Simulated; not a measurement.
## CsBiSe3 (model cell, started as cubic perovskite with Bi in the octahedra), mode at q = (0, -0.5, -0.5) of 58.6i cm⁻¹, pattern of space group no. 51: energy from the parent against largest atomic shift, fitted and tested on a withheld row

System: CsBiSe3 (model cell, started as cubic perovskite with Bi in the octahedra), mode at q = (0, -0.5, -0.5) of 58.6i cm⁻¹, pattern of space group no. 51, 2 Cs, 2 Bi and 6 Se in the cell. Cell as run: a = 5.646, b = 7.984, c = 7.984 Å, angles 90.0, 90.0, 90.0°, 10 atoms. From the study “What CsBiSe3 (model cell, started as cubic perovskite with Bi in the octahedra) distorts into”.

Method: DFT PBE, scalar-relativistic, plane waves, PAW; PAW set soft_1. Settings shared by all rows: cutoff 420 eV, Methfessel-Paxton occupations, smearing width 0.2 eV. Each path keeps the symmetry of its pattern, so a lower phase may lie along a pattern not tried. Spin-orbit coupling is left out, which can matter for the heavy elements here. The starting cell was built on a prototype and not taken from a measurement, so the phase need not exist.

Computed values, one withheld:

```
largest atomic shift (Å)  energy from the parent (meV/atom)
                       0                               0.00
                    0.04                              -0.17
                    0.08                              -0.67
                    0.14                              -2.01
                    0.22                                  ?
                    0.32                              -8.49
                    0.45                             -12.30
                     0.6                             -12.71
```

Q: Choose a law, fit it, and give the withheld energy from the parent (largest atomic shift = 0.22 Å).

**Law.** Measured from the parent, where it is zero, the energy is expanded in even powers of the amplitude, as for a mode whose two signs are alike. In symbols, E = c2 u² + c4 u⁴ + c6 u⁶, with energy from the parent in meV/atom.

**Fit.** Least squares on 6 rows gives c2 = -109.802, c4 = 287.3 and c6 = -223.223.

```
largest atomic shift (Å)  computed      fit  computed − fit
                    0.04     -0.17   -0.175           0.005
                    0.08     -0.67   -0.691           0.021
                    0.14     -2.01   -2.043           0.033
                    0.32     -8.49   -8.471          -0.019
                    0.45    -12.30  -12.307           0.007
                     0.6    -12.71  -12.709          -0.001
```

The quadratic term is negative, so the parent is unstable along this mode; the fit's minimum lies at u = 0.536 Å, 13.1 meV/atom down.

**Prediction.** At largest atomic shift = 0.22 Å the law predicts -4.667 meV/atom. The computed value is -4.66 meV/atom, within one unit of its last digit of the prediction. The row lies between fitted rows, so this is an interpolation. The miss is of the size of the rounding of the printed values.

Wall times in the study that this comes from, which may hold more runs than are used here (PBE, CsBiSe3, cutoff 420 eV), all on 4 threads of Arm Neoverse V1, shared host:

| run | atoms | k-mesh | q-mesh | runs | wall time |
| --- | --- | --- | --- | --- | --- |
| SCF | 5 | 4×4×4 | – | 1 | 1.5 s |
| cell relaxation | 5 | 8×8×8 | – | 1 | 25 s |
| cell relaxation | 5 | 6×6×6 | – | 3 | 8.6 to 12 s each |
| DFPT phonons | 5 | 6×6×6 | – | 1 | 75 s |
| DFPT phonons | 5 | 6×6×6 | 2×2×2 | 1 | 6.1 min |
| SCF | 10 | 6×6×6 | – | 9 | 20 to 77 s each |

[Logs are printed without paths, hosts, clocks, repeated set-up lines and the standing remarks that a program may print on its own settings, such as how far it seeks lower states.]

[Hosts, paths, dates, database ids (printed as entryN), source tags and the programs' standing remarks are cut or masked in the printed files.]
